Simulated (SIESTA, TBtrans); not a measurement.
# 5 atomic layers of GaAs(001), As-terminated, between Pd(100) leads (relaxed at zero bias, lead layers held): electron transport

Which level of theory is enough for the transmission of 5 atomic layers of GaAs(001), As-terminated, between Pd(100) leads (relaxed at zero bias, lead layers held)? The current runs along the third cell vector; the first and last atoms are layers of the leads.

Calculated with SIESTA 5.4.2 and TBtrans 5.4.2; PBE, numerical atomic orbitals (DZP), PseudoDojo norm-conserving files converted to PSML; other levels are named step by step, in the first sound run; inputs show where later runs differ.

In doubt: a PseudoDojo file used here is known to give poor structures and forces, which bears on pressures, cells, forces and phonons.

## Step 1: The starting structure

The cell holds 31 atoms: 26 Pd, 3 As and 2 Ga. Its edges and angles: a = 3.940 Å, b = 3.940 Å, c = 33.125 Å, α = 90.0°, β = 90.0°, γ = 90.0°. Regions: left electrode layer, 8 atoms (8 Pd); scattering region, 15 atoms (10 Pd, 3 As and 2 Ga); right electrode layer, 8 atoms (8 Pd). The structure's axis is c.

## Step 2: Relaxing the channel

Contact distances set the coupling to the leads, so they are relaxed before any transport step; the lead layers are held so that they stay copies of the electrode cell.

The input, RELAX.fdf:

```
SystemLabel RELAX
NumberOfAtoms 31
NumberOfSpecies 3
%block ChemicalSpeciesLabel
  1 46 Pd
  2 33 As
  3 31 Ga
%endblock ChemicalSpeciesLabel
LatticeConstant 1.0 Ang
%block LatticeVectors
  3.940000 0.000000 0.000000
  0.000000 3.940000 0.000000
  0.000000 0.000000 33.124943
%endblock LatticeVectors
AtomicCoordinatesFormat Ang
%block AtomicCoordinatesAndAtomicSpecies
  0.000000 0.000000 0.985000 1
  1.970000 1.970000 0.985000 1
  1.970000 0.000000 2.955000 1
  0.000000 1.970000 2.955000 1
  0.000000 0.000000 4.925000 1
  1.970000 1.970000 4.925000 1
  1.970000 0.000000 6.895000 1
  0.000000 1.970000 6.895000 1
  0.000000 0.000000 8.865000 1
  1.970000 1.970000 8.865000 1
  1.970000 0.000000 10.835000 1
  0.000000 1.970000 10.835000 1
  0.000000 0.000000 12.622372 2
  1.970000 0.000000 14.099922 3
  1.970000 1.970000 15.577472 2
  0.000000 1.970000 17.055021 3
  0.000000 0.000000 18.532571 2
  1.970000 0.000000 20.319943 1
  0.000000 1.970000 20.319943 1
  0.000000 0.000000 22.289943 1
  1.970000 1.970000 22.289943 1
  1.970000 0.000000 24.259943 1
  0.000000 1.970000 24.259943 1
  0.000000 0.000000 26.229943 1
  1.970000 1.970000 26.229943 1
  1.970000 0.000000 28.199943 1
  0.000000 1.970000 28.199943 1
  0.000000 0.000000 30.169943 1
  1.970000 1.970000 30.169943 1
  1.970000 0.000000 32.139943 1
  0.000000 1.970000 32.139943 1
%endblock AtomicCoordinatesAndAtomicSpecies
XC.Functional GGA
XC.Authors PBE
PAO.BasisSize DZP
PAO.EnergyShift 0.01 Ry
PAO.SplitNorm 0.15
Mesh.Cutoff 200 Ry
ElectronicTemperature 1200 K
Spin non-polarized
MaxSCFIterations 100
SCF.MustConverge false
SCF.DM.Tolerance 0.001
SCF.H.Tolerance 0.01 eV
SCF.Mixer.Method Pulay
SCF.Mixer.Weight 0.1
SCF.Mixer.History 8
WriteMullikenPop 1
%block kgrid.MonkhorstPack
  4 0 0 0.0
  0 4 0 0.0
  0 0 1 0.0
%endblock kgrid.MonkhorstPack
Diag.ParallelOverK true
MD.TypeOfRun Broyden
MD.Steps 14
MD.MaxForceTol 0.1 eV/Ang
MD.MaxDispl 0.15 Ang
Geometry.Must.Converge false
WriteForces true
WriteMDXmol true
%block Geometry.Constraints
  atom [1 -- 8]
  atom [24 -- 31]
%endblock Geometry.Constraints
```

Started as:

```bash
$ OMP_NUM_THREADS=1 mpirun -n 4 siesta RELAX.fdf > relax.out
```

The program printed:

```text
[set-up: chosen lines alone; mixer, timer, moment and ruler lines and repeats of a warning are left out throughout]
                           *  WELCOME TO SIESTA  *
reinit: Reading from file RELAX.fdf
reinit: System Label: RELAX
Semicore shell(s) with  8 electrons included in the valence for Pd
Semicore shell(s) with 10 electrons included in the valence for As
Semicore shell(s) with 10 electrons included in the valence for Ga
%block PAO.Basis                 # Define Basis set
# WARNING: This information might be incomplete!
Pd                    5                    # Species label, number of l-shells
 n=4   0   1                         # n, l, Nzeta
   2.568
   1.000
 n=5   0   2                         # n, l, Nzeta
   7.504      5.540
   1.000      1.000
 n=4   1   1                         # n, l, Nzeta
   2.914
   1.000
 n=5   1   1                         # n, l, Nzeta
   7.504
   1.000
 n=4   2   2                         # n, l, Nzeta
   4.908      3.224
   1.000      1.000
As                    4                    # Species label, number of l-shells
 n=4   0   2                         # n, l, Nzeta
   4.878      3.442
   1.000      1.000
 n=4   1   2                         # n, l, Nzeta
   6.330      4.543
   1.000      1.000
 n=3   2   1                         # n, l, Nzeta
   2.547
   1.000
 n=4   2   1                         # n, l, Nzeta
   6.330
   1.000
Ga                    4                    # Species label, number of l-shells
 n=4   0   2                         # n, l, Nzeta
   5.761      4.135
   1.000      1.000
 n=4   1   2                         # n, l, Nzeta
   7.969      5.866
   1.000      1.000
 n=3   2   1                         # n, l, Nzeta
   3.094
   1.000
 n=4   2   1                         # n, l, Nzeta
   7.969
   1.000
%endblock PAO.Basis
siesta: System type = bulk
initatomlists: Number of atoms, orbitals, and projectors:     31   584   558
redata: Spin configuration                          = none
redata: Mesh Cutoff                                 =   200.0000 Ry
redata: Max. number of SCF Iter                     =      100
Total number of electrons:   539.000000
siesta: k-grid: Number of k-points = 11
  [ 1 -- 8 ]
  [ 24 -- 31 ]
                        Begin Broyden opt. move =      0
Attempting to read DM from file... Failed...
InitMesh: MESH = 36 x 36 x 288 = 373248
InitMesh: Mesh cutoff (required, used) =   200.000   208.918 Ry
[...]
iscf     Eharris(eV)        E_KS(eV)     FreeEng(eV)     dDmax    Ef(eV) dHmax(eV)
   scf:    1  -108281.436429  -108559.991118  -108561.538802  0.925539 -4.758125 64.059267
   scf:    2   -33131.193905   -84270.647668   -84271.728331  2.081154 -2.315289**********
   scf:    3  -103602.967767  -108140.037394  -108141.188750  1.891331 -4.230203117.686464
   scf:    4  -108646.063646  -108633.349431  -108634.943798  0.282720 -4.741587 25.358585
   scf:    5  -108478.938367  -108586.764418  -108588.356662  0.058060 -4.763566 48.833245
   scf:    6  -108644.622114  -108645.609541  -108647.232823  0.056225 -4.798212  5.044680
   scf:    7  -108645.876028  -108646.442943  -108648.070210  0.044602 -4.882047  4.959431
   scf:    8  -108644.487246  -108646.378435  -108648.004889  0.019880 -4.909471  5.294596
   scf:    9  -108647.325508  -108647.195616  -108648.816224  0.025775 -4.987275  1.659330
   scf:   10  -108647.177549  -108647.194848  -108648.814361  0.001701 -4.989293  1.433650
   scf:   11  -108647.360126  -108647.366677  -108648.970134  0.035338 -5.072722  1.524268
   scf:   12  -108647.411287  -108647.404872  -108649.010655  0.003352 -5.073678  0.587145
[... 81 or more further cycles, with the geometry moves between them ...]
   scf:    4  -108610.130790  -108630.758275  -108632.280054  0.031620 -5.040585 27.084339
   scf:    5  -108647.140654  -108646.744450  -108648.280008  0.029564 -5.035614  5.477523
   scf:    6  -108646.801276  -108647.267504  -108648.797691  0.010725 -5.040712  5.716633
   scf:    7  -108648.000599  -108647.717963  -108649.248550  0.005076 -5.040326  2.637382
   scf:    8  -108647.842185  -108647.791678  -108649.323005  0.001441 -5.039765  1.985281
   scf:    9  -108647.907401  -108647.866560  -108649.399077  0.001756 -5.038847  0.826108
   scf:   10  -108647.882573  -108647.881067  -108649.414754  0.001073 -5.037770  0.070025
   scf:   11  -108647.879211  -108647.880590  -108649.414621  0.000319 -5.037468  0.100240
   scf:   12  -108647.880923  -108647.880899  -108649.414934  0.000187 -5.037478  0.057985
   scf:   13  -108647.880690  -108647.880817  -108649.415034  0.000406 -5.037366  0.017071
   scf:   14  -108647.880826  -108647.880829  -108649.415030  0.000062 -5.037382  0.025670
   scf:   15  -108647.880734  -108647.880788  -108649.415048  0.000169 -5.037348  0.005993
SCF Convergence by DM+H criterion
max |DM_out - DM_in|         :     0.0001693174
max |H_out - H_in|      (eV) :     0.0059927542
SCF cycle converged after 15 iterations
[...]
siesta: E_KS(eV) =          -108647.8808
[...]
Max    0.076935    constrained
[...]
outcoor: Relaxed atomic coordinates (Ang):
[...]
siesta: Final energy (eV):
siesta:  Band Struct. =  -17021.013232
siesta:       Kinetic =   41758.112207
siesta:       Hartree =   65915.082491
siesta:         Edftu =       0.000000
siesta:       Eso     =       0.000000
siesta:    Ext. field =       0.000000
siesta:         Exch. =  -17032.950962
siesta:         Corr. =   -1007.581921
siesta:     Bulk bias =       0.000000
siesta:   Exch.-corr. =  -18040.532883
siesta:  Ion-electron = -176193.599226
siesta:       Ion-ion =  -22086.943375
siesta:       Ekinion =       0.000000
siesta: D3 dispersion =       0.000000
siesta:         Total = -108647.880788
siesta:         Fermi =      -5.037348
[...]
WARNING: BASIS_ENTHALPY and BASIS_HARRIS_ENTHALPY files are deprecated. They will be removed in future releases.
[...]
Mulliken Atomic Populations:
Atom #   charge [q] valence [e]  Species
     1    -0.000240   18.000240  Pd
     2    -0.001273   18.001273  Pd
     3     0.000564   17.999436  Pd
     4     0.001491   17.998509  Pd
     5     0.000799   17.999201  Pd
     6     0.000982   17.999018  Pd
     7    -0.001142   18.001142  Pd
     8     0.009347   17.990653  Pd
     9    -0.086509   18.086509  Pd
    10     0.004914   17.995086  Pd
    11     0.030664   17.969336  Pd
    12    -0.090867   18.090867  Pd
    13     0.283398   14.716602  As
    14    -0.453468   13.453468  Ga
    15     0.603000   14.397000  As
    16    -0.453650   13.453650  Ga
    17     0.283272   14.716728  As
    18    -0.090897   18.090897  Pd
    19     0.030215   17.969785  Pd
    20    -0.086163   18.086163  Pd
    21     0.004515   17.995485  Pd
    22     0.009081   17.990919  Pd
    23    -0.000864   18.000864  Pd
    24     0.000786   17.999214  Pd
    25     0.001091   17.998909  Pd
    26     0.001178   17.998822  Pd
    27     0.001189   17.998811  Pd
    28     0.000130   17.999870  Pd
    29    -0.000882   18.000882  Pd
    30    -0.000363   18.000363  Pd
    31    -0.000296   18.000296  Pd
--------------------
 Total     0.000000
[...]
Job completed
Job completed
```

Elapsed: 6.9 min, on 4 MPI ranks of Arm Neoverse V1, shared host; peak memory 1.3 GiB.

Relaxation path:

```csv
step,energy less that of the first step (eV)
1,0.0000
2,-0.1679
3,-0.4542
4,-0.4492
```

The atoms that moved most (Å):

```csv
atom,dx,dy,dz,length
As17,0.000,0.000,0.149,0.149
As13,0.000,0.000,-0.147,0.147
Pd12,0.000,0.000,0.100,0.100
Pd18,0.000,0.000,-0.099,0.099
Pd9,0.000,0.000,0.030,0.030
Pd20,0.000,0.000,-0.029,0.029
Pd11,0.000,0.000,-0.018,0.018
Pd19,0.000,0.000,0.018,0.018
```

The relaxed structure:

```xyz
31
Lattice="3.9400 0.0000 0.0000 0.0000 3.9400 0.0000 0.0000 0.0000 33.1249" Properties=species:S:1:pos:R:3 pbc="T T T"
Pd    0.0000    0.0000    0.9850
Pd    1.9700    1.9700    0.9850
Pd    1.9700    0.0000    2.9550
Pd    0.0000    1.9700    2.9550
Pd    0.0000    0.0000    4.9250
Pd    1.9700    1.9700    4.9250
Pd    1.9700    0.0000    6.8950
Pd    0.0000    1.9700    6.8950
Pd    0.0000    0.0000    8.8946
Pd    1.9700    1.9700    8.8518
Pd    1.9700    0.0000   10.8170
Pd    0.0000    1.9700   10.9348
As    0.0000    0.0000   12.4752
Ga    1.9700    0.0000   14.1006
As    1.9700    1.9700   15.5786
Ga    0.0000    1.9700   17.0557
As    0.0000    0.0000   18.6813
Pd    1.9700    0.0000   20.2206
Pd    0.0000    1.9700   20.3379
Pd    0.0000    0.0000   22.2608
Pd    1.9700    1.9700   22.3028
Pd    1.9700    0.0000   24.2669
Pd    0.0000    1.9700   24.2550
Pd    0.0000    0.0000   26.2299
Pd    1.9700    1.9700   26.2299
Pd    1.9700    0.0000   28.1999
Pd    0.0000    1.9700   28.1999
Pd    0.0000    0.0000   30.1699
Pd    1.9700    1.9700   30.1699
Pd    1.9700    0.0000   32.1399
Pd    0.0000    1.9700   32.1399
```

This step gave:

* free energy: -108649.4150 eV
* Fermi energy: -5.037 eV
* orbitals: 584
* largest force component on a free atom: 0.07694 eV/Å
* geometry steps: 5

The path lists 4 of the run's 5 geometries; the energy of the last one is missing from the table. From the first geometry to the last the energy changes by -0.471 eV.

## Step 3: Bulk run of the lead

This step: PBE, numerical atomic orbitals (DZP), PseudoDojo norm-conserving files converted to PSML; periodic bulk run (SIESTA 5.4.2).

System of this step: principal layer of the lead. The cell holds 8 atoms: 8 Pd. Its edges and angles: a = 3.940 Å, b = 3.940 Å, c = 7.880 Å, α = 90.0°, β = 90.0°, γ = 90.0°. The structure's axis is c.

The half-infinite leads enter through self-energies, which come from the Hamiltonian of one bulk principal layer. This run also gives the lead's Fermi level, to which the junction is matched.

The input, ELEC.fdf:

```
SystemLabel ELEC
NumberOfAtoms 8
NumberOfSpecies 3
%block ChemicalSpeciesLabel
  1 46 Pd
  2 33 As
  3 31 Ga
%endblock ChemicalSpeciesLabel
LatticeConstant 1.0 Ang
%block LatticeVectors
  3.940000 0.000000 0.000000
  0.000000 3.940000 0.000000
  0.000000 0.000000 7.880000
%endblock LatticeVectors
AtomicCoordinatesFormat Ang
%block AtomicCoordinatesAndAtomicSpecies
  0.000000 0.000000 0.985000 1
  1.970000 1.970000 0.985000 1
  1.970000 0.000000 2.955000 1
  0.000000 1.970000 2.955000 1
  0.000000 0.000000 4.925000 1
  1.970000 1.970000 4.925000 1
  1.970000 0.000000 6.895000 1
  0.000000 1.970000 6.895000 1
%endblock AtomicCoordinatesAndAtomicSpecies
XC.Functional GGA
XC.Authors PBE
PAO.BasisSize DZP
PAO.EnergyShift 0.01 Ry
PAO.SplitNorm 0.15
Mesh.Cutoff 300 Ry
ElectronicTemperature 300 K
Spin non-polarized
MaxSCFIterations 200
SCF.MustConverge true
SCF.DM.Tolerance 0.0001
SCF.H.Tolerance 0.001 eV
SCF.Mixer.Method Pulay
SCF.Mixer.Weight 0.05
SCF.Mixer.History 10
WriteMullikenPop 1
%block kgrid.MonkhorstPack
  8 0 0 0.0
  0 8 0 0.0
  0 0 12 0.0
%endblock kgrid.MonkhorstPack
Diag.ParallelOverK true
TS.HS.Save true
TS.DE.Save true
```

Started as:

```bash
$ OMP_NUM_THREADS=1 mpirun -n 4 siesta ELEC.fdf > periodic.lead.out
```

The program printed:

```text
[set-up: chosen lines alone; mixer, timer, moment and ruler lines and repeats of a warning are left out throughout]
                           *  WELCOME TO SIESTA  *
reinit: Reading from file ELEC.fdf
reinit: System Label: ELEC
Semicore shell(s) with  8 electrons included in the valence for Pd
Semicore shell(s) with 10 electrons included in the valence for As
Semicore shell(s) with 10 electrons included in the valence for Ga
%block PAO.Basis                 # Define Basis set
# WARNING: This information might be incomplete!
Pd                    5                    # Species label, number of l-shells
 n=4   0   1                         # n, l, Nzeta
   2.568
   1.000
 n=5   0   2                         # n, l, Nzeta
   7.504      5.540
   1.000      1.000
 n=4   1   1                         # n, l, Nzeta
   2.914
   1.000
 n=5   1   1                         # n, l, Nzeta
   7.504
   1.000
 n=4   2   2                         # n, l, Nzeta
   4.908      3.224
   1.000      1.000
As                    4                    # Species label, number of l-shells
 n=4   0   2                         # n, l, Nzeta
   4.878      3.442
   1.000      1.000
 n=4   1   2                         # n, l, Nzeta
   6.330      4.543
   1.000      1.000
 n=3   2   1                         # n, l, Nzeta
   2.547
   1.000
 n=4   2   1                         # n, l, Nzeta
   6.330
   1.000
Ga                    4                    # Species label, number of l-shells
 n=4   0   2                         # n, l, Nzeta
   5.761      4.135
   1.000      1.000
 n=4   1   2                         # n, l, Nzeta
   7.969      5.866
   1.000      1.000
 n=3   2   1                         # n, l, Nzeta
   3.094
   1.000
 n=4   2   1                         # n, l, Nzeta
   7.969
   1.000
%endblock PAO.Basis
siesta: System type = bulk
initatomlists: Number of atoms, orbitals, and projectors:      8   152   144
redata: Spin configuration                          = none
redata: Mesh Cutoff                                 =   300.0000 Ry
redata: Max. number of SCF Iter                     =      200
Total number of electrons:   144.000000
siesta: k-grid: Number of k-points = 424
Attempting to read DM from file... Failed...
InitMesh: MESH = 48 x 48 x 90 = 207360
InitMesh: Mesh cutoff (required, used) =   300.000   360.524 Ry
[...]
iscf     Eharris(eV)        E_KS(eV)     FreeEng(eV)     dDmax    Ef(eV) dHmax(eV)
   scf:    1   -29450.066745   -29485.292289   -29485.331885  0.466571 -4.824968  2.659064
   scf:    2   -29486.029108   -29485.668582   -29485.708199  0.018758 -4.911695  2.321378
   scf:    3   -29487.309479   -29486.851105   -29486.894308  0.125806 -5.512921  0.027051
   scf:    4   -29486.844147   -29486.848242   -29486.892102  0.005801 -5.543916  0.088212
   scf:    5   -29486.850481   -29486.850116   -29486.894755  0.006351 -5.534620  0.002425
   scf:    6   -29486.848281   -29486.849373   -29486.894194  0.002843 -5.549142  0.050518
   scf:    7   -29486.850560   -29486.850156   -29486.894755  0.002949 -5.534422  0.003205
   scf:    8   -29486.850127   -29486.850142   -29486.894756  0.000171 -5.535401  0.000379
mix: Pulay -- inversion failed, > SVD [rank/size] 4 / 7
   scf:    9   -29486.850152   -29486.850147   -29486.894757  0.000037 -5.535517  0.000171
SCF Convergence by DM+H criterion
max |DM_out - DM_in|         :     0.0000367673
max |H_out - H_in|      (eV) :     0.0001705823
SCF cycle converged after 9 iterations
[...]
siesta: E_KS(eV) =           -29486.8501
[...]
Max    0.006461    constrained
[...]
siesta: Final energy (eV):
siesta:  Band Struct. =   -4726.571936
siesta:       Kinetic =    9874.526635
siesta:       Hartree =    5747.681278
siesta:         Edftu =       0.000000
siesta:       Eso     =       0.000000
siesta:    Ext. field =       0.000000
siesta:         Exch. =   -4340.853594
siesta:         Corr. =    -261.008606
siesta:     Bulk bias =       0.000000
siesta:   Exch.-corr. =   -4601.862201
siesta:  Ion-electron =  -22291.705460
siesta:       Ion-ion =  -18215.490399
siesta:       Ekinion =       0.000000
siesta: D3 dispersion =       0.000000
siesta:         Total =  -29486.850147
siesta:         Fermi =      -5.535517
[...]
WARNING: BASIS_ENTHALPY and BASIS_HARRIS_ENTHALPY files are deprecated. They will be removed in future releases.
[...]
Mulliken Atomic Populations:
Atom #   charge [q] valence [e]  Species
     1     0.000000   18.000000  Pd
     2     0.000000   18.000000  Pd
     3     0.000000   18.000000  Pd
     4     0.000000   18.000000  Pd
     5    -0.000000   18.000000  Pd
     6    -0.000000   18.000000  Pd
     7    -0.000000   18.000000  Pd
     8    -0.000000   18.000000  Pd
--------------------
 Total    -0.000000
[...]
Job completed
Job completed
```

Elapsed: 32 s, on 4 MPI ranks; peak memory 0.89 GiB.

Numbers from this step:

```yaml
free_energy: -29486.8948 eV
fermi_energy: -5.536 eV
orbitals: 152
largest_coupling_past_the_next_principal_layer: 0 eV
```

SIESTA lists orbital radii in bohr. The longest on the lead's atoms, 7.50 bohr, is 3.97 Å, so two such orbitals overlap up to 7.94 Å; the nearest atoms of layers two apart are 10.05 Å apart. The projectors of the pseudopotentials let the Hamiltonian reach a little farther than the overlap.

A principal layer may touch only the next one. The stored Hamiltonian has no element past the next layer.

(Part 1 of 3 ends here.)

[Logs are printed without paths, hosts, clocks, repeated set-up lines and the standing remarks that a program may print on its own settings, such as how far it seeks lower states.]

[Hosts, paths, dates, database ids (printed as entryN), source tags and the programs' standing remarks are cut or masked in the printed files.]

[The hand estimate by Mott's formula is printed only where it lies within 25 % of the full integral.]
